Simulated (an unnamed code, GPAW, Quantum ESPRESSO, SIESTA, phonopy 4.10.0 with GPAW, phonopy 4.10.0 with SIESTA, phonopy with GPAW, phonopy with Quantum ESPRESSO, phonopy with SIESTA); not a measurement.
# KZn (Pm-3m): frozen phonons in the unit cell, part 2 of 3

Aim: the zone-centre modes of KZn (Pm-3m) from the forces on displaced atoms, in more than one program.

Quantum ESPRESSO 7.5; DFT PBE, scalar-relativistic, plane waves, JTH PAW pseudopotentials (first level; the others are named where they enter).

So far, highest optical zone-centre mode (no LO-TO term) (cm⁻¹): step 5 (force constants by phonopy, Quantum ESPRESSO PBE (own cell)) 89.3.

The structure was built from a prototype and need not be the compound's stable phase.

## (8) From forces to phonons, GPAW PBE (own cell)

Level of this step: DFT PBE, scalar-relativistic, plane waves, GPAW PAW setups (phonopy 4.10.0 with GPAW).

Input file phonons.py:

```python
import numpy as np
import phonopy

ph = phonopy.load('phonopy_disp.yaml', produce_fc=False, is_nac=False)
f = np.load('forces.npy')
ph.forces = f - f.mean(axis=1, keepdims=True)
ph.produce_force_constants()
ph.symmetrize_force_constants()
ph.run_qpoints([[0, 0, 0]])
print('THz', np.round(ph.qpoints.frequencies[0], 3))
ph.set_irreps([0, 0, 0], degeneracy_tolerance=0.05)
ph.show_irreps()
```

Launch:

```bash
$ python phonons.py
```

Output:

```text
THz [-0.     0.     0.     2.791  2.791  2.791]

-------------------------------
  Irreducible representations
-------------------------------
q-point: [0. 0. 0.]
Point group: m-3m
Point group at q-point: m-3m

Original rotation matrices:

     1         2         3         4         5         6
 --------  --------  --------  --------  --------  --------
  1  0  0  -1  0  0   0 -1  0   0  1  0  -1  0  0   1  0  0
  0  1  0   0 -1  0   1  0  0  -1  0  0   0 -1  0   0  1  0
  0  0  1   0  0 -1   0  0  1   0  0 -1   0  0  1   0  0 -1

     7         8         9        10        11        12
 --------  --------  --------  --------  --------  --------
  0  1  0   0 -1  0   1  0  0  -1  0  0   0 -1  0   0  1  0
 -1  0  0   1  0  0   0 -1  0   0  1  0  -1  0  0   1  0  0
  0  0  1   0  0 -1   0  0 -1   0  0  1   0  0 -1   0  0  1

    13        14        15        16        17        18
 --------  --------  --------  --------  --------  --------
 -1  0  0   1  0  0   0  1  0   0 -1  0   0  0  1   0  0 -1
  0  1  0   0 -1  0   1  0  0  -1  0  0   1  0  0  -1  0  0
  0  0 -1   0  0  1   0  0 -1   0  0  1   0  1  0   0 -1  0

    19        20        21        22        23        24
 --------  --------  --------  --------  --------  --------
  0  0  1   0  0 -1   0  0  1   0  0 -1   0  0  1   0  0 -1
  0 -1  0   0  1  0  -1  0  0   1  0  0   0  1  0   0 -1  0
  1  0  0  -1  0  0   0 -1  0   0  1  0  -1  0  0   1  0  0

    25        26        27        28        29        30
 --------  --------  --------  --------  --------  --------
  0  0 -1   0  0  1   0  0 -1   0  0  1   0  0 -1   0  0  1
  1  0  0  -1  0  0   0 -1  0   0  1  0  -1  0  0   1  0  0
  0 -1  0   0  1  0  -1  0  0   1  0  0   0  1  0   0 -1  0

    31        32        33        34        35        36
 --------  --------  --------  --------  --------  --------
  0  0 -1   0  0  1   0  1  0   0 -1  0   1  0  0  -1  0  0
[...]
37        38        39        40        41        42
 --------  --------  --------  --------  --------  --------
[...]
43        44        45        46        47        48
 --------  --------  --------  --------  --------  --------
[...]
Transformation matrix:

 1.000  0.000  0.000
 0.000  1.000  0.000
 0.000  0.000  1.000

Rotation matrices after transformation matrix:

     E         i        C4        S4       C4^2       sgh
 --------  --------  --------  --------  --------  --------
[...]
C4        S4       C4^2       sgh       C2        sgd
 --------  --------  --------  --------  --------  --------
[...]
C4^2       sgh       C2        sgd       C3        S6
 --------  --------  --------  --------  --------  --------
[...]
C2        sgd       C3        S6        C4        S4
 --------  --------  --------  --------  --------  --------
[...]
C3        S6        C2        sgd       C3        S6
 --------  --------  --------  --------  --------  --------
[...]
C4        S4        C3        S6        C4        S4
 --------  --------  --------  --------  --------  --------
[...]
0  1  0   0 -1  0   0  0  1   0  0 -1   0  0  1   0  0 -1
  1  0  0  -1  0  0   1  0  0  -1  0  0   0 -1  0   0  1  0

    C3        S6        C2        sgd       C3        S6
 --------  --------  --------  --------  --------  --------
  0 -1  0   0  1  0  -1  0  0   1  0  0   0 -1  0   0  1  0
  0  0  1   0  0 -1   0  0  1   0  0 -1   0  0 -1   0  0  1
 -1  0  0   1  0  0   0  1  0   0 -1  0   1  0  0  -1  0  0

    C2        sgd       C3        S6        C4        S4
 --------  --------  --------  --------  --------  --------
 -1  0  0   1  0  0   0  1  0   0 -1  0   1  0  0  -1  0  0
  0  0 -1   0  0  1   0  0 -1   0  0  1   0  0 -1   0  0  1
  0 -1  0   0  1  0  -1  0  0   1  0  0   0  1  0   0 -1  0

Character table:

  1 (  -0.000): T1u
    ( 3,   0.0) ( 3, 180.0) ( 1,   0.0) ( 1, 180.0) ( 1, 180.0) ( 1,   0.0)
    ( 1,   0.0) ( 1, 180.0) ( 1, 180.0) ( 1,   0.0) ( 1, 180.0) ( 1,   0.0)
    ( 1, 180.0) ( 1,   0.0) ( 1, 180.0) ( 1,   0.0) ( 0,   0.0) ( 0,   0.0)
    ( 1, 180.0) ( 1,   0.0) ( 0,   0.0) ( 0,   0.0) ( 1,   0.0) ( 1, 180.0)
    ( 0,   0.0) ( 0,   0.0) ( 1, 180.0) ( 1,   0.0) ( 0,   0.0) ( 0,   0.0)
    ( 1,   0.0) ( 1, 180.0) ( 0,   0.0) ( 0,   0.0) ( 1,   0.0) ( 1, 180.0)
    ( 0,   0.0) ( 0,   0.0) ( 1, 180.0) ( 1,   0.0) ( 0,   0.0) ( 0,   0.0)
    ( 1, 180.0) ( 1,   0.0) ( 0,   0.0) ( 0,   0.0) ( 1,   0.0) ( 1, 180.0)

  4 (   2.791): T1u
    ( 3,   0.0) ( 3, 180.0) ( 1,   0.0) ( 1, 180.0) ( 1, 180.0) ( 1,   0.0)
    ( 1,   0.0) ( 1, 180.0) ( 1, 180.0) ( 1,   0.0) ( 1, 180.0) ( 1,   0.0)
    ( 1, 180.0) ( 1,   0.0) ( 1, 180.0) ( 1,   0.0) ( 0,   0.0) ( 0,   0.0)
    ( 1, 180.0) ( 1,   0.0) ( 0,   0.0) ( 0,   0.0) ( 1,   0.0) ( 1, 180.0)
    ( 0,   0.0) ( 0,   0.0) ( 1, 180.0) ( 1,   0.0) ( 0,   0.0) ( 0,   0.0)
    ( 1,   0.0) ( 1, 180.0) ( 0,   0.0) ( 0,   0.0) ( 1,   0.0) ( 1, 180.0)
    ( 0,   0.0) ( 0,   0.0) ( 1, 180.0) ( 1,   0.0) ( 0,   0.0) ( 0,   0.0)
    ( 1, 180.0) ( 1,   0.0) ( 0,   0.0) ( 0,   0.0) ( 1,   0.0) ( 1, 180.0)
```

Numbers from this step:

| Quantity | Value |
| --- | --- |
| highest optical zone-centre mode (no LO-TO term) | 93.1 cm⁻¹ |
| lowest optical zone-centre mode | 93.1 cm⁻¹ |

No LO-TO term; unit eigenvectors of the mass-weighted matrix. Modes at Γ, with each element's share of the kinetic energy:

```csv
mode,frequency (cm⁻¹),symmetry,K %,Zn %
1,0.0,T1u,37,63
2,0.0,T1u,37,63
3,0.0,T1u,37,63
4,93.1,T1u,63,37
5,93.1,T1u,63,37
6,93.1,T1u,63,37
```

The highest optical mode goes from 89 cm⁻¹ in the first level to 93 cm⁻¹, in a cell 0.3 % smaller, which alone would push it that way.

## (9) Side by side: Quantum ESPRESSO PBE JTH PAW 50 (own cell) and GPAW PBE 600 (own cell)

Both runs label their modes, so like is set beside like.

Numbers from this step:

```yaml
root_mean_square_difference: 3.81 cm⁻¹
largest_difference: 3.81 cm⁻¹
```

Optical modes, paired by symmetry label. Frequencies side by side, by row:

```csv
q (reciprocal lattice),mode,Quantum ESPRESSO PBE JTH PAW 50 (own cell) (cm⁻¹),GPAW PBE 600 (own cell) (cm⁻¹)
0 0 0,4,89.29,93.1
0 0 0,5,89.29,93.1
0 0 0,6,89.29,93.1
```

The largest difference on the solved modes is 3.8 cm⁻¹, 4.3 % of the first level's highest frequency, on a mode that goes from 89 to 93 cm⁻¹.

## (10) The level's own cell, SIESTA PBE DZP

A level has its own equilibrium cell, which is sought here; levels that aren't relaxed below take the first one's cell. Strictly confined atomic orbitals (DZP) keep the basis small; forces then carry an error of the basis and a ripple from the real-space grid.

This step: DFT PBE, numerical atomic orbitals (DZP), PseudoDojo norm-conserving pseudopotentials converted to PSML (SIESTA 5.4.2).

Input file relax.py:

```python
import os
import numpy as np
from ase.io import read, write
from ase.units import Rydberg
from ase.calculators.siesta import Siesta
from ase.calculators.siesta.parameters import Species
from ase.constraints import FixSymmetry
from ase.optimize import BFGS
from ase.filters import FrechetCellFilter

def calculator(label):
    return Siesta(label='siesta', directory=label, command='mpirun -n 4 siesta < PREFIX.fdf > PREFIX.out', xc='PBE', basis_set='DZP',
                  energy_shift=0.01 * Rydberg, mesh_cutoff=800 * Rydberg, spin='non-polarized', pseudo_path=os.path.abspath('pseudo'), symlink_pseudos=True,
                  species=[Species(symbol=e, basis_set='DZP', pseudopotential=e + '.psml') for e in ['K', 'Zn']],
                  fdf_arguments={'kgrid.MonkhorstPack': ['10 0 0 0.0', '0 10 0 0.0', '0 0 10 0.0'], 'SCF.DM.Tolerance': 1e-6, 'MaxSCFIterations': 200, 'SCF.MustConverge': True,
                                 'ElectronicTemperature': '0.1 eV', 'SCF.Mixer.Weight': 0.2, 'SCF.Mixer.History': 8, 'Diag.ParallelOverK': True,
                                 'Grid.CellSampling': ['0.5 0.5 0.0', '0.5 0.0 0.5', '0.0 0.5 0.5']})

atoms = read('POSCAR')
atoms.set_constraint(FixSymmetry(atoms, symprec=1e-3))
atoms.calc = calculator('relax')
opt = BFGS(FrechetCellFilter(atoms), trajectory='relax.traj')
if not opt.run(fmax=0.002, steps=80):
    raise RuntimeError('relaxation not converged')
print('cell', atoms.cell.cellpar().round(4), 'volume per atom', round(atoms.get_volume() / len(atoms), 4))
```

Input file POSCAR:

```
K  Zn
 1.0000000000000000
     4.2054202999999983    0.0000000000000000    0.0000000000000000
     0.0000000000000000    4.2054202999999983    0.0000000000000000
     0.0000000000000000    0.0000000000000000    4.2054202999999983
 K   Zn 
   1   1
Direct
  0.0000000000000000  0.0000000000000000  0.0000000000000000
  0.5000000000000000  0.5000000000000000  0.5000000000000000
```

Launch:

```bash
$ python relax.py
```

Output:

```text
[clock times left out]
Step          Energy          fmax
BFGS:    0    -6501.692771        0.015167
BFGS:    1    -6501.692785        0.015097
BFGS:    2    -6501.695628        0.009596
BFGS:    3    -6501.661810        0.381241
BFGS:    4    -6501.695675        0.005139
BFGS:    5    -6501.695690        0.002673
BFGS:    6    -6501.695693        0.000104
cell [ 4.0989  4.0989  4.0989 90.     90.     90.    ] volume per atom 34.4328
```

Step by step:

```csv
step,energy less that of the first step (eV),volume (Å³)
1,0.0000,74.38
2,0.0000,74.35
3,-0.0029,69.30
4,0.0310,61.30
5,-0.0029,69.09
6,-0.0029,68.98
7,-0.0029,68.87
```

```csv
"conventional cell, symmetrised",before,after,change
a (Å),4.205,4.099,-2.5 %
b (Å),4.205,4.099,-2.5 %
c (Å),4.205,4.099,-2.5 %
volume (Å³/atom),37.19,34.43,-7.4 %
```

Final coordinates:

```
CELL_PARAMETERS angstrom
4.09890 0.00000 0.00000
0.00000 4.09890 0.00000
0.00000 0.00000 4.09890
ATOMIC_POSITIONS crystal
K 0.00000 0.00000 0.00000
Zn 0.50000 0.50000 0.50000
```

Numbers from this step:

```
volume per atom : 34.43 Å³
```

Its volume is 7.4 % below that of the first level, more than one functional should allow: the basis or the potentials of one of the two are at fault.

## (11) Forces on displaced atoms, SIESTA PBE DZP (own cell)

Input file forces.py:

```python
import os
import numpy as np
from ase.io import read, write
from ase.units import Rydberg
from ase.calculators.siesta import Siesta
from ase.calculators.siesta.parameters import Species
from glob import glob

def calculator(label):
    return Siesta(label='siesta', directory=label, command='mpirun -n 4 siesta < PREFIX.fdf > PREFIX.out', xc='PBE', basis_set='DZP',
                  energy_shift=0.01 * Rydberg, mesh_cutoff=800 * Rydberg, spin='non-polarized', pseudo_path=os.path.abspath('pseudo'), symlink_pseudos=True,
                  species=[Species(symbol=e, basis_set='DZP', pseudopotential=e + '.psml') for e in ['K', 'Zn']],
                  fdf_arguments={'kgrid.MonkhorstPack': ['10 0 0 0.0', '0 10 0 0.0', '0 0 10 0.0'], 'SCF.DM.Tolerance': 1e-6, 'MaxSCFIterations': 200, 'SCF.MustConverge': True,
                                 'ElectronicTemperature': '0.1 eV', 'SCF.Mixer.Weight': 0.2, 'SCF.Mixer.History': 8, 'Diag.ParallelOverK': True,
                                 'Grid.CellSampling': ['0.5 0.5 0.0', '0.5 0.0 0.5', '0.0 0.5 0.5']})

forces = []
for name in sorted(glob('POSCAR-*')):
    atoms = read(name, format='vasp')
    atoms.calc = calculator(name.replace('POSCAR', 'disp'))
    forces.append(atoms.get_forces())
    print(name, 'energy', round(atoms.get_potential_energy(), 6), 'eV  largest force', round(float(abs(forces[-1]).max()), 5), 'eV/A', flush=True)
np.save('forces.npy', np.array(forces))
```

Input file POSCAR:

```
K  Zn
 1.0000000000000000
     4.0989018999999987    0.0000000000000000    0.0000000000000000
     0.0000000000000000    4.0989018999999987    0.0000000000000000
     0.0000000000000000    0.0000000000000000    4.0989018999999987
 K   Zn 
   1   1
Direct
  0.0000000000000000  0.0000000000000000  0.0000000000000000
  0.5000000000000000  0.5000000000000000  0.5000000000000000
```

Input file displace.py:

```python
import phonopy
from phonopy.interface.calculator import read_crystal_structure, write_supercells_with_displacements

cell, info = read_crystal_structure('POSCAR', interface_mode='vasp')
ph = phonopy.Phonopy(cell, supercell_matrix=[1, 1, 1], primitive_matrix='P')
ph.generate_displacements(distance=0.02)
write_supercells_with_displacements('vasp', ph.supercell, ph.supercells_with_displacements)
ph.save('phonopy_disp.yaml')
print(len(ph.supercells_with_displacements), 'displaced supercells of', len(ph.supercell), 'atoms')
```

Launch:

```bash
$ python displace.py
$ python forces.py
```

Output:

```text
POSCAR-001 energy -6501.656413 eV  largest force 0.01879 eV/A
POSCAR-002 energy -6501.656415 eV  largest force 0.01883 eV/A
```

Worked out from the results:

| Property | Result |
| --- | --- |
| net force left over, by displaced cell | 1.80e-4, 6.80e-4 eV/Å |

The largest force component is 0.019 eV/Å.

## (12) Force constants by phonopy, SIESTA PBE DZP (own cell)

phonons.py is that of step 8.

Launch:

```bash
$ python phonons.py
```

Output:

```text
THz [-0.     0.     0.     3.048  3.048  3.048]

-------------------------------
  Irreducible representations
-------------------------------
q-point: [0. 0. 0.]
Point group: m-3m
Point group at q-point: m-3m

Original rotation matrices:

     1         2         3         4         5         6
 --------  --------  --------  --------  --------  --------
  1  0  0  -1  0  0   0 -1  0   0  1  0  -1  0  0   1  0  0
  0  1  0   0 -1  0   1  0  0  -1  0  0   0 -1  0   0  1  0
  0  0  1   0  0 -1   0  0  1   0  0 -1   0  0  1   0  0 -1

     7         8         9        10        11        12
 --------  --------  --------  --------  --------  --------
[...]
13        14        15        16        17        18
 --------  --------  --------  --------  --------  --------
[...]
37        38        39        40        41        42
[...]
43        44        45        46        47        48
[...]
Transformation matrix:

 1.000  0.000  0.000
 0.000  1.000  0.000
 0.000  0.000  1.000

[...]
C4        S4       C4^2       sgh       C2        sgd
[...]
C4^2       sgh       C2        sgd       C3        S6
[...]
C2        sgd       C3        S6        C4        S4
[...]
C3        S6        C2        sgd       C3        S6
[...]
C4        S4        C3        S6        C4        S4
[...]
C3        S6        C2        sgd       C3        S6
 --------  --------  --------  --------  --------  --------
[...]
C2        sgd       C3        S6        C4        S4
 --------  --------  --------  --------  --------  --------
[...]
0  0 -1   0  0  1   0  0 -1   0  0  1   0  0 -1   0  0  1
  0 -1  0   0  1  0  -1  0  0   1  0  0   0  1  0   0 -1  0

Character table:

  1 (   0.000): T1u
    ( 3,   0.0) ( 3, 180.0) ( 1,   0.0) ( 1, 180.0) ( 1, 180.0) ( 1,   0.0)
    ( 1,   0.0) ( 1, 180.0) ( 1, 180.0) ( 1,   0.0) ( 1, 180.0) ( 1,   0.0)
    ( 1, 180.0) ( 1,   0.0) ( 1, 180.0) ( 1,   0.0) ( 0,   0.0) ( 0,   0.0)
[...]
4 (   3.048): T1u
[...]
( 0,   0.0) ( 0,   0.0) ( 1, 180.0) ( 1,   0.0) ( 0,   0.0) ( 0,   0.0)
    ( 1, 180.0) ( 1,   0.0) ( 0,   0.0) ( 0,   0.0) ( 1,   0.0) ( 1, 180.0)
```

Numbers from this step:

- highest optical zone-centre mode (no LO-TO term): 101.7 cm⁻¹
- lowest optical zone-centre mode: 101.7 cm⁻¹

No LO-TO term; unit eigenvectors of the mass-weighted matrix. Modes at Γ, with each element's share of the kinetic energy:

```csv
mode,frequency (cm⁻¹),symmetry,K %,Zn %
1,0.0,T1u,37,63
2,0.0,T1u,37,63
3,0.0,T1u,37,63
4,101.7,T1u,63,37
5,101.7,T1u,63,37
6,101.7,T1u,63,37
```

The highest optical mode goes from 89 cm⁻¹ in the first level to 102 cm⁻¹, in a cell 7.4 % smaller, which alone would push it that way.

## (13) The two compared: Quantum ESPRESSO PBE JTH PAW 50 (own cell) and SIESTA PBE DZP (own cell)

Worked out from the results:

| Quantity | Value |
| --- | --- |
| root-mean-square difference | 12.37 cm⁻¹ |
| largest difference | 12.37 cm⁻¹ |

Optical modes, paired by symmetry label. Frequencies side by side, by row:

```csv
q (reciprocal lattice),mode,Quantum ESPRESSO PBE JTH PAW 50 (own cell) (cm⁻¹),SIESTA PBE DZP (own cell) (cm⁻¹)
0 0 0,4,89.29,101.7
0 0 0,5,89.29,101.7
0 0 0,6,89.29,101.7
```

The largest difference on the solved modes is 12.4 cm⁻¹, 14 % of the first level's highest frequency, on a mode that goes from 89 to 102 cm⁻¹. With one functional a miss of this size is no scatter between programs: it points to the atomic-orbital basis or the pseudopotentials of the second run.

(Continued in part 3 of 3.)

[Host names and launcher messages were left out of these logs when they were recorded.]

[Logs are printed without paths, hosts, clocks, repeated set-up lines and the standing remarks that a program may print on its own settings, such as how far it seeks lower states.]

[Hosts, paths, dates, database ids (printed as entryN), source tags and the programs' standing remarks are cut or masked in the printed files.]
